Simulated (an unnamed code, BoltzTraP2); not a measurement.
**NaLaTe2 (invented, CuAu-ordered zincblende type): band edges, effective masses and transport**

Aim: where do the bands of NaLaTe2 (invented, CuAu-ordered zincblende type) have their extrema, how heavy are electrons and holes, and what Seebeck coefficient follows?

Main program and level: unnamed code; DFT PBEsol, scalar-relativistic, plane waves, PAW.

### Step 1. Starting point

It takes space group P-4m2 (No. 115, tetragonal). Conventional cell: a = 5.348 Å, b = 5.348 Å, c = 7.563 Å, α = 90.00°, β = 90.00°, γ = 90.00°. Nearest to Na lie 4 Te at 3.27 Å. Nearest to La lie 4 Te at 3.27 Å. Nearest to Te lie 2 Na at 3.27 Å and 2 La at 3.27 Å. Farther neighbours and most contacts between anions are not listed.

### Step 2. A first look on a coarse mesh

A cheap first run: it tells metal from semiconductor and sets the mesh and the occupations of what follows.

input.yaml reads:

```yaml
crystal:
  lattice:
    - [5.34805, 0.0, 0.0]
    - [0.0, 5.34805, 0.0]
    - [0.0, 0.0, 7.56329]
  atoms:
    - { symbol: Na, position: [0.0, 0.0, 0.0] }
    - { symbol: La, position: [0.5, 0.5, 0.5] }
    - { symbol: Te, position: [0.0, 0.5, 0.25] }
    - { symbol: Te, position: [0.5, 0.0, 0.75] }
kpoints:
  mp_grid: { grid: [4, 4, 4] }
hamiltonian:
  xc: pbesol
scf:
  occupations: { method: gaussian, width: 0.1 }
output:
  forces: true
  stress: true
  eigenvalues: true
```

Run with:

```sh
$ dft run input.yaml --threads 2 --pin off --max-ram 5120MiB --backend cpu --events-out ev --progress --plain --runs-dir out
```

Numbers of over 12 decimals in the logs are rounded to 6 here.

Output:

```text
Engine: dft, x86_64-unknown-linux-gnu
Pseudopotentials: kind: paw
Pseudopotential: Na, paw, valence charge 9, recommended cutoff 420 eV (normal), Na.paw
Pseudopotential: La, paw, valence charge 11, recommended cutoff 420 eV (normal), La.paw
Pseudopotential: Te, paw, valence charge 16, recommended cutoff 420 eV (normal), Te.paw
Functional definition: PBEsol
  exchange = pbesol_x
  correlation = pbesol_c
Crystal: 4 atoms, lattice volume = 216.322 Å³
Basis set: ecut = 420 eV, 4185 PW (Γ), exchange–correlation on 72×72×108 points (8 copies of the dense FFT grid, shifted against one another)
Bands: 32, of which v1, the nominal top of the filled ones, is band 26 counted from 1 (25 counted from 0)
Symmetry: 8 space group operations
Space group: P-4m2 (ITA 115), of the structure as read, at distance tolerance 6.0e-5 Å
k-points: 18 of 64 (time reversal used)
Non-local potential: Na, projectors of the file, l = 0: 3, l = 1: 2, l = 2: 1
Non-local potential: La, projectors of the file, l = 0: 3, l = 1: 2, l = 2: 2, l = 3: 3
Non-local potential: Te, projectors of the file, l = 0: 2, l = 1: 2, l = 2: 2, l = 3: 2
PAW form: soft (Blöchl's): semilocal exchange-correlation on the pseudo side does not see the compensation charge
PAW frozen core: Na, regenerated for the run's functional, and the local potential with it (the file was generated under x = pbe(κ = 0.804, μ = 0.219515), c = pbe(β = 0.066725))
PAW frozen core: La, regenerated for the run's functional, and the local potential with it (the file was generated under x = pbe(κ = 0.804, μ = 0.219515), c = pbe(β = 0.066725))
PAW frozen core: Te, regenerated for the run's functional, and the local potential with it (the file was generated under x = pbe(κ = 0.804, μ = 0.219515), c = pbe(β = 0.066725))
PAW one-centre angular grid: Na, 110 points (default); XC on 64 Gauss nodes
PAW one-centre angular grid: La, 590 points (default); XC on 64 Gauss nodes
PAW one-centre angular grid: Te, 590 points (default); XC on 64 Gauss nodes
Initial density: superposition of atomic densities (neutral atoms: chi_scale 0, normalization atom), corrected by the library's trained network
Initial wavefunctions: pseudopotential atomic-orbital guess
Functional: x = pbesol(κ = 0.804, μ = 0.123457), c = pbesol(β = 0.046)
SCF iter   1: F=—  HF=-21443.844225 eV  |F-HF|=—  |Δ(HF+E_count)|=         —  Δρ=2.82e-3  dr2=2.34e-2  ethr=1.77e-3  ⟨swp⟩=5.7  Hψ=2044  notcnv=0
preconditioner: auto → Resta (q_TF=auto, 2.151 Å⁻¹)  ε∞=5.3  [insulator: Δε(μ)=1.917 eV  Ē_g=4.879 eV  σ=0.100 eV  W_gap=1.00  n_scr=36 (ndim 8)  ℏωp=10.1 eV  f_vac=0.237  D(μ)=0.00/eV (n_scr^D=0)  ε∞_Penn≈5.3]
SCF iter   2: F=—  HF=-21443.838560 eV  |F-HF|=—  |Δ(HF+E_count)|=   5.66e-3  Δρ=1.11e-3  dr2=3.97e-3  ethr=4.50e-5  ⟨swp⟩=2.0  Hψ=1090  notcnv=0
SCF iter   3: F=—  HF=-21443.839050 eV  |F-HF|=—  |Δ(HF+E_count)|=   4.89e-4  Δρ=5.25e-4  dr2=1.05e-3  ethr=7.63e-6  ⟨swp⟩=2.0  Hψ=698  notcnv=0
SCF iter   4: F=—  HF=-21443.839744 eV  |F-HF|=—  |Δ(HF+E_count)|=   6.94e-4  Δρ=1.59e-4  dr2=1.71e-4  ethr=2.01e-6  ⟨swp⟩=2.0  Hψ=684  notcnv=0
SCF iter   5: F=—  HF=-21443.839913 eV  |F-HF|=—  |Δ(HF+E_count)|=   1.68e-4  Δρ=5.93e-5  dr2=1.87e-5  ethr=3.28e-7  ⟨swp⟩=2.0  Hψ=779  notcnv=0
SCF iter   6: F=—  HF=-21443.839978 eV  |F-HF|=—  |Δ(HF+E_count)|=   6.56e-5  Δρ=2.48e-5  dr2=1.32e-6  ethr=3.59e-8  ⟨swp⟩=2.0  Hψ=1044  notcnv=0
SCF iter   7: F=—  HF=-21443.839979 eV  |F-HF|=—  |Δ(HF+E_count)|=   1.20e-6  Δρ=8.45e-6  dr2=1.75e-7  ethr=2.53e-9  ⟨swp⟩=2.1  Hψ=1045  notcnv=0
SCF iter   8: F=-21443.839980 eV  HF=-21443.839980 eV  |F-HF|=2.20e-8  |Δ(HF+E_count)|=   3.26e-7  Δρ=1.91e-6  dr2=1.01e-8  ethr=1.92e-10  ⟨swp⟩=7.4  Hψ=2464  notcnv=0
SCF 1 converged in 8 iterations: F = -21443.839980 eV  dr2 = 1.01e-8
  greatest PAW one-centre occupation: 0.999 electrons in one spin orbital (limit 2), on the Na atom at site 0 (counted from 0), in its partial waves of l = 0
SCF converged after 8 iterations
Free energy (F): -21443.839980 eV
Harris-Foulkes:  -21443.839980 eV  (|F-HF|=2.20e-8)
Internal energy: -21443.839980 eV  (E = F + TS)
E sigma→0 (E₀):  -21443.839980 eV
Fermi energy:    3.063969 eV
--- Per-component energies (eV) ---
  E_band       = -1026.886894
  E_kinetic    = 666.832919
  E_local      = -5849.495204  (includes V_loc(G=0)·N_el)
  E_nonlocal   = -401.318542
  E_hartree    = 2912.136408
  E_xc         = -419.039767
  E_vxc        = -399.303174  (∫ρ·V_xc dr)
  E_paw        = -14753.516087  (= ΣΔE_a)
  E_vpaw       = -867.876686  (= ΣTr[D̂ρ^β])
  E_aug_tail   = -0.000415  (compensation charges beyond the density's cutoff)
  E_ewald      = -3600.413126
  E_core_change = 0.973834  (= ΣΔE_core)
  E_smearing   = -0.000000  (= −TS)
  E_closure    = -0.000000  (closes the sum)
  Σ components = -21443.839980   (vs F -21443.839980, Δ=0.00e0)
--- Forces (eV/Å), atoms counted from 1 ---
  atom   1  Na    -0.00000000     0.00000000     0.00000000
  atom   2  La     0.00000000     0.00000000     0.00000000
  atom   3  Te    -0.00000000     0.00000000     0.75821472
  atom   4  Te     0.00000000     0.00000000    -0.75821472
  max |Σ_I F_I| component: 2.17e-18 eV/Å
--- Stress (GPa, compression-positive) ---
       -3.517429       0.000000      -0.000000
        0.000000      -3.517429       0.000000
       -0.000000       0.000000      -3.420805
  P = ⅓ Tr σ = -3.4852 GPa (-34.852 kbar)
--- Band table (eV; the first three rows and the last of 18) ---
  k-point 0: bands = [... 22 lower, 1.3771, 1.5898, 2.0813, 2.0813, 3.9413, 4.0784, 4.0872, 4.1225, ... 2 higher]
  k-point 1: bands = [... 22 lower, 1.3408, 1.4372, 2.1339, 2.1339, 3.9932, 4.0777, 4.0869, 4.1205, ... 2 higher]
  k-point 2: bands = [... 22 lower, 1.3085, 1.3085, 2.1828, 2.1828, 4.0260, 4.0774, 4.0866, 4.1184, ... 2 higher]
  k-point 17: bands = [... 22 lower, 1.4241, 1.4384, 1.8100, 1.8100, 4.0723, 4.0723, 4.0737, 4.1461, ... 2 higher]
```

Elapsed: 1.6 s, on 2 threads of AMD EPYC 9R45, shared host; peak memory 0.53 GiB.

Reading the cycles: dr2 is the Hartree energy of the density residual (eV), the measure of convergence; HF is the Harris–Foulkes estimate of the energy, which meets the free energy F at convergence.

A gap read on the k-mesh alone can miss the band edges.

Numbers from this step:

| Quantity | Value |
| --- | --- |
| free energy | -21443.8400 eV |
| pressure | -3.485 GPa |
| energy per atom | -5360.9600 eV |
| volume per atom | 54.08 Å³ |
| VBM k | 0, 0, -0.5 |
| CBM k | 0, 0, 0 |
| gap on the ground-state mesh | 1.759 eV |
| direct gap on the ground-state mesh | 1.843 eV |

Force by atom:

```tsv
atom	x (eV/Å)	y (eV/Å)	z (eV/Å)	size
Na1	0.000	0.000	0.000	0.000
La2	0.000	0.000	0.000	0.000
Te3	0.000	0.000	0.758	0.758
Te4	0.000	0.000	-0.758	0.758
```

The cell starts stretched (-3.5 GPa), and the mesh shows a gap of 1.76 eV.

### Step 3. Rough relaxation

The start is far from rest, so a rough relaxation on the coarse mesh comes first.

Edit input.yaml of step 2 so:

```diff
@@ -20 +20,6 @@
   eigenvalues: true
+relax:
+  adjacent_minimum: "off"
+  f_tol: 0.05
+  max_steps: 80
+  cell: { stress_tol: 0.5 }
```

Output:

```text
[...]
Crystal: 4 atoms, lattice volume = 216.322 Å³
Basis set: ecut = 420 eV, 4185 PW (Γ), exchange–correlation on 72×72×108 points (8 copies of the dense FFT grid, shifted against one another)
Bands: 32, of which v1, the nominal top of the filled ones, is band 26 counted from 1 (25 counted from 0)
Symmetry: 8 space group operations
[...]
k-points: 18 of 64 (time reversal used)
[...]
SCF iter   1: F=—  HF=-21443.844225 eV  |F-HF|=—  |Δ(HF+E_count)|=         —  Δρ=2.82e-3  dr2=2.34e-2  ethr=1.77e-3  ⟨swp⟩=5.7  Hψ=2044  notcnv=0
[...]
SCF iter   8: F=-21443.839980 eV  HF=-21443.839980 eV  |F-HF|=2.20e-8  |Δ(HF+E_count)|=   3.26e-7  Δρ=1.91e-6  dr2=1.01e-8  ethr=1.92e-10  ⟨swp⟩=7.4  Hψ=2464  notcnv=0
SCF 1 converged in 8 iterations: F = -21443.839980 eV  dr2 = 1.01e-8
[...]
relax step   1: F+E_penalty+E_count = -21443.83997974 eV  Δ(F+E_penalty+E_count) = +0.000e0 eV  max|allowed force component| = 7.582e-1 eV/Å  Δτ_max = 0.0000 Å  P = -3.485 GPa  Ω = 216.322 Å³  (8 SCF iters, dr2 threshold 1.00e-7 eV, accepted)
Crystal: 4 atoms, lattice volume = 191.784 Å³
Basis set: ecut = 420 eV, 3761 PW (Γ), exchange–correlation on 72×72×108 points (8 copies of the dense FFT grid, shifted against one another)
[...]
iter 1 solved again at ethr=8.30e-4 eV; its pass at ethr=3.10e-3 eV (dr2=4.32e-1 eV) is discarded
[...]
SCF iter   8: F=-21444.254363 eV  HF=-21444.254362 eV  |F-HF|=9.46e-8  |Δ(HF+E_count)|=   1.66e-6  Δρ=5.02e-6  dr2=9.72e-8  ethr=7.69e-10  ⟨swp⟩=8.8  Hψ=2597  notcnv=0
SCF 2 converged in 8 iterations: F = -21444.254363 eV  dr2 = 9.72e-8
relax step   2: F+E_penalty+E_count = -21444.25436259 eV  Δ(F+E_penalty+E_count) = -4.144e-1 eV  max|allowed force component| = 3.983e-1 eV/Å  Δτ_max = 0.1950 Å  P = -0.297 GPa  Ω = 191.784 Å³  energy of the carried Pulay correction = +1.259e-3 eV  (8 SCF iters, dr2 threshold 4.00e-7 eV, accepted)
Crystal: 4 atoms, lattice volume = 186.462 Å³
Basis set: ecut = 420 eV, 3617 PW (Γ), exchange–correlation on 72×72×108 points (8 copies of the dense FFT grid, shifted against one another)
[...]
SCF iter   7: F=-21444.316466 eV  HF=-21444.316466 eV  |F-HF|=1.08e-7  |Δ(HF+E_count)|=   4.47e-7  Δρ=4.36e-6  dr2=7.64e-8  ethr=7.69e-10  ⟨swp⟩=8.2  Hψ=2606  notcnv=0
SCF 3 converged in 7 iterations: F = -21444.316466 eV  dr2 = 7.64e-8
relax step   3: F+E_penalty+E_count = -21444.31646610 eV  Δ(F+E_penalty+E_count) = -6.210e-2 eV  max|allowed force component| = 1.306e-1 eV/Å  Δτ_max = 0.0975 Å  P = -0.395 GPa  Ω = 186.462 Å³  energy of the carried Pulay correction = +1.552e-3 eV  (7 SCF iters, dr2 threshold 4.00e-7 eV, accepted)
[...]
relax step   4: F+E_penalty+E_count = -21444.33273069 eV  Δ(F+E_penalty+E_count) = -1.626e-2 eV  max|allowed force component| = 2.024e-2 eV/Å  Δτ_max = 0.0832 Å  P = +0.194 GPa  Ω = 177.739 Å³  energy of the carried Pulay correction = +2.050e-3 eV  (7 SCF iters, dr2 threshold 4.00e-7 eV, accepted)
Basis set: ecut = 420 eV, 3515 PW (Γ), exchange–correlation on 72×72×96 points (8 copies of the dense FFT grid, shifted against one another)
[...]
SCF iter   5: F=-21444.330972 eV  HF=-21444.330972 eV  |F-HF|=2.80e-9  |Δ(HF+E_count)|=   4.90e-9  Δρ=5.81e-7  dr2=1.65e-9  ethr=7.69e-12  ⟨swp⟩=5.0  Hψ=2073  notcnv=0
SCF 5 converged in 5 iterations: F = -21444.330972 eV  dr2 = 1.65e-9
relax step   5: F+E_penalty+E_count = -21444.33097212 eV  Δ(F+E_penalty+E_count) = +1.759e-3 eV  max|allowed force component| = 2.001e-2 eV/Å  Δτ_max = 0.0000 Å  P = +0.190 GPa  Ω = 177.739 Å³  stress off target by 1.97e-1 GPa  SCF on the basis re-selected at this cell (its energy is not comparable with the rows above)  (5 SCF iters)
basis re-selected at this cell: Δ(F+E_penalty+E_count) = +1.759e-3 eV, ΔP = -0.005 GPa vs the last step (what re-selecting the basis moved, of the pressure what is left beyond the Pulay correction that the steps carried, after the strain that the cell walked since its last selection, with what the two solves' SCF thresholds leave and, on support functions, any second-order correction that the steps lacked; it is no measure of the basis error at this ecutwfc). The dense FFT grid was sized anew with the basis: this SCF ran on 36×36×48 points, the steps before it on 36×36×54, so part of this shift can come from that change (see relax.cell in the input reference). [rest of the remark cut]
SCF converged after 5 iterations
Free energy (F): -21444.330972 eV
[...]
Internal energy: -21444.330972 eV  (E = F + TS)
E sigma→0 (E₀):  -21444.330972 eV
Fermi energy:    4.693293 eV
[...]
--- Forces (eV/Å), atoms counted from 1 ---
  atom   1  Na     0.00000000    -0.00000000     0.00000000
  atom   2  La    -0.00000000    -0.00000000    -0.00000000
  atom   3  Te     0.00000000    -0.00000000     0.02001350
  atom   4  Te     0.00000000     0.00000000    -0.02001350
  max |Σ_I F_I| component: 2.08e-17 eV/Å
--- Stress (GPa, compression-positive) ---
        0.196615       0.000000       0.000000
        0.000000       0.196615       0.000000
        0.000000       0.000000       0.175698
  P = ⅓ Tr σ = 0.1896 GPa (1.896 kbar)
--- Band table (eV; the first three rows and the last of 18) ---
  k-point 0: bands = [... 22 lower, 2.6830, 2.8064, 3.4596, 3.4596, 5.7547, 6.1581, 6.2442, 6.2923, ... 2 higher]
  k-point 1: bands = [... 22 lower, 2.6207, 2.6472, 3.5486, 3.5486, 5.9084, 6.1659, 6.2435, 6.2885, ... 2 higher]
  k-point 2: bands = [... 22 lower, 2.5682, 2.5682, 3.6286, 3.6286, 6.0299, 6.1911, 6.2428, 6.2846, ... 2 higher]
  k-point 17: bands = [... 22 lower, 2.5811, 2.8333, 3.2020, 3.2020, 6.1093, 6.1093, 6.1974, 6.2127, ... 2 higher]
--- Relaxed structure (4 steps of the walk, 4 accepted, 1 SCFs on fresh bases) ---
  F+E_penalty+E_count = -21444.33097212 eV   max|allowed force component| = 2.001e-2 eV/Å   (the final SCF, on the basis selected at the relaxed cell)
  cell:  # Å, volume = 177.7386 Å³
    - [4.988004, 0.0, 0]
    - [0.0, 4.988004, 0.0]
    - [0, 0.0, 7.143783]
  atoms:
    - { symbol: Na, position: [0, 0.0, 0] }
    - { symbol: La, position: [0.5, 0.5, 0.500000] }
    - { symbol: Te, position: [0, 0.5, 0.251899] }
    - { symbol: Te, position: [0.5, 0.0, 0.748101] }
```

The job ended after 9.2 s (2 threads; peak memory 0.56 GiB).

Relaxation path:

```tsv
step	energy less that of the first step (eV)	largest force component (eV/Å)	pressure (GPa)	volume (Å³)
1	0.0000	0.7582	-3.49	216.32
2	-0.4144	0.3983	-0.30	191.78
3	-0.4765	0.1306	-0.39	186.46
4	-0.4928	0.0202	0.19	177.74
5*	-0.4910	0.0200	0.19	177.74
```

Relaxation steps marked * repeat the geometry before them on a plane-wave basis chosen anew for their cell, so energy and pressure can jump there.

Forces are held to the 8 operations that the run works with; a distortion that breaks them can't arise in this run.

```tsv
conventional cell, symmetrised	before	after	change
a (Å)	5.348	4.988	-6.7 %
b (Å)	5.348	4.988	-6.7 %
c (Å)	7.563	7.144	-5.5 %
volume (Å³/atom)	54.08	44.43	-17.8 %
```

The atoms that moved most (Å, as changes of fractional coordinates times the final cell):

```tsv
atom	dx	dy	dz	length
Te4	0.000	0.000	-0.014	0.014
Te3	0.000	0.000	0.014	0.014
```

Final coordinates:

```xyz
4
Lattice="4.9880 0.0000 0.0000 0.0000 4.9880 0.0000 0.0000 0.0000 7.1438" Properties=species:S:1:pos:R:3 pbc="T T T"
Na    0.0000    0.0000    0.0000
La    2.4940    2.4940    3.5719
Te    0.0000    2.4940    1.7995
Te    2.4940    0.0000    5.3443
```

This step gave:

```yaml
free_energy: -21444.3310 eV
pressure: 0.1896 GPa
energy_per_atom: -5361.0827 eV
volume_per_atom: 44.43 Å³
gap_on_the_ground_state_mesh: 2.126 eV
direct_gap_on_the_ground_state_mesh: 2.295 eV
```

The relaxation ends with a largest force component of 0.020 eV/Å and a pressure of 0.19 GPa.

### Step 4. Relaxing the structure

Gaps and masses hang on the geometry, which is therefore relaxed at this level first.

input.yaml reads:

```yaml
crystal:
  lattice:
    - [4.9880041037, 0.0, 0.0]
    - [0.0, 4.9880041037, 0.0]
    - [0.0, 0.0, 7.1437826087]
  atoms:
    - { symbol: Na, position: [0.0, 0.0, 0.0] }
    - { symbol: La, position: [0.5, 0.5, 0.5] }
    - { symbol: Te, position: [0.0, 0.5, 0.2518994387] }
    - { symbol: Te, position: [0.5, 0.0, 0.7481005613] }
kpoints:
  mp_grid: { grid: [6, 6, 4] }
hamiltonian:
  xc: pbesol
scf:
  occupations: { method: gaussian, width: 0.02 }
output:
  forces: true
  stress: true
  eigenvalues: true
relax:
  adjacent_minimum: "off"
  f_tol: 0.005
  max_steps: 80
  cell: { stress_tol: 0.05 }
```

Output:

```text
[...]
Crystal: 4 atoms, lattice volume = 177.739 Å³
Basis set: ecut = 420 eV, 3515 PW (Γ), exchange–correlation on 72×72×96 points (8 copies of the dense FFT grid, shifted against one another)
Bands: 32, of which v1, the nominal top of the filled ones, is band 26 counted from 1 (25 counted from 0)
Symmetry: 8 space group operations
[...]
k-points: 30 of 144 (time reversal used)
[...]
--- Relaxed structure (4 steps of the walk, 4 accepted, 1 SCFs on fresh bases) ---
[...]
cell:  # Å, volume = 179.8216 Å³
    - [5.008461, 0.0, 0]
    - [0.0, 5.008461, 0.0]
    - [0, 0.0, 7.168581]
  atoms:
    - { symbol: Na, position: [0, 0.0, 0] }
    - { symbol: La, position: [0.500000, 0.500000, 0.500000] }
    - { symbol: Te, position: [0, 0.500000, 0.254024] }
    - { symbol: Te, position: [0.500000, 0.0, 0.745976] }
[key lines of the parts left out:]
SCF converged after 8 iterations
Free energy (F): -21444.334136 eV
Fermi energy:    4.593369 eV
P = ⅓ Tr σ = -0.0017 GPa (-0.017 kbar)
```

Wall time 14 s (2 threads); peak memory 0.57 GiB; 27 s of CPU time.

The steps of the relaxation:

```tsv
step	energy less that of the first step (eV)	largest force component (eV/Å)	pressure (GPa)	volume (Å³)
1	0.0000	0.0213	0.19	177.74
2	-0.0012	0.0237	0.03	179.16
3	-0.0013	0.0182	0.03	179.81
4	-0.0014	0.0003	0.00	179.82
5*	-0.0015	0.0002	0.00	179.82
```

Relaxation steps marked * repeat the geometry before them on a plane-wave basis chosen anew for their cell, so energy and pressure can jump there.

The run keeps the 8 symmetry operations that it works with, so distortions that break them were not tested.

```tsv
conventional cell, symmetrised	before	after	change
a (Å)	4.988	5.008	+0.4 %
b (Å)	4.988	5.008	+0.4 %
c (Å)	7.144	7.169	+0.3 %
volume (Å³/atom)	44.43	44.96	+1.2 %
```

The atoms that moved most (Å, as changes of fractional coordinates times the final cell):

```tsv
atom	dx	dy	dz	length
Te3	0.000	0.000	0.015	0.015
Te4	0.000	0.000	-0.015	0.015
```

Final coordinates:

```xyz
4
Lattice="5.0085 0.0000 0.0000 0.0000 5.0085 0.0000 0.0000 0.0000 7.1686" Properties=species:S:1:pos:R:3 pbc="T T T"
Na    0.0000    0.0000    0.0000
La    2.5042    2.5042    3.5843
Te    0.0000    2.5042    1.8210
Te    2.5042    0.0000    5.3476
```

Numbers from this step:

```
free energy                         : -21444.3341 eV
pressure                            : -0.001718 GPa
energy per atom                     : -5361.0835 eV
volume per atom                     : 44.96 Å³
gap on the ground-state mesh        : 2.130 eV
direct gap on the ground-state mesh : 2.289 eV
```

The relaxation ends with a largest force component of 2.5e-4 eV/Å and a pressure of 0.00 GPa.

### Step 5. Tighter thresholds

The runs that follow take small differences, which need a base closer to rest than an ordinary relaxation gives.

input.yaml, the sections that differ from step 4:

```yaml
crystal:
  lattice:
    - [5.00846144, 0.0, 0.0]
    - [0.0, 5.00846144, 0.0]
    - [0.0, 0.0, 7.1685807815]
  atoms:
    - { symbol: Na, position: [0.0, 0.0, 0.0] }
    - { symbol: La, position: [0.5, 0.5, 0.5] }
    - { symbol: Te, position: [0.0, 0.5, 0.2540236538] }
    - { symbol: Te, position: [0.5, 0.0, 0.7459763462] }
scf:
  occupations: { method: fixed }
relax:
  adjacent_minimum: "off"
  f_tol: 0.001
  max_steps: 60
  cell: { stress_tol: 0.01 }
# kpoints, hamiltonian, output: as in step 4
```

Output:

```text
[...]
Crystal: 4 atoms, lattice volume = 179.822 Å³
Basis set: ecut = 420 eV, 3547 PW (Γ), exchange–correlation on 72×72×96 points (8 copies of the dense FFT grid, shifted against one another)
Bands: 32, of which v1, the nominal top of the filled ones, is band 26 counted from 1 (25 counted from 0)
Symmetry: 8 space group operations
[...]
k-points: 30 of 144 (time reversal used)
[...]
--- Relaxed structure (1 steps of the walk, 1 accepted, 1 SCFs on fresh bases) ---
[...]
cell:  # Å, volume = 179.8216 Å³
    - [5.00846144, 0.0, 0.0]
    - [0.0, 5.00846144, 0.0]
    - [0.0, 0.0, 7.1685807815]
  atoms:
    - { symbol: Na, position: [0.0, 0.0, 0.0] }
    - { symbol: La, position: [0.5, 0.5, 0.500000] }
    - { symbol: Te, position: [0.0, 0.5, 0.254024] }
    - { symbol: Te, position: [0.5, 0.0, 0.745976] }
[key lines of the parts left out:]
SCF converged after 7 iterations
Free energy (F): -21444.334136 eV
Fermi energy:    3.528253 eV
P = ⅓ Tr σ = -0.0017 GPa (-0.017 kbar)
```

Elapsed: 6 s, on 2 threads; peak memory 0.56 GiB; 12 s of CPU time.

Little changed from the start: no atom moved by 0.005 Å and no cell edge by 0.1 %.

(Part 1 of 3 ends here.)

[Launcher and loader lines and one remark on files are left out of these logs.]

[Logs are printed without paths, hosts, clocks, repeated set-up lines and the standing remarks that a program may print on its own settings, such as how far it seeks lower states.]

[Hosts, paths, dates, database ids (printed as entryN), source tags and the programs' standing remarks are cut or masked in the printed files.]
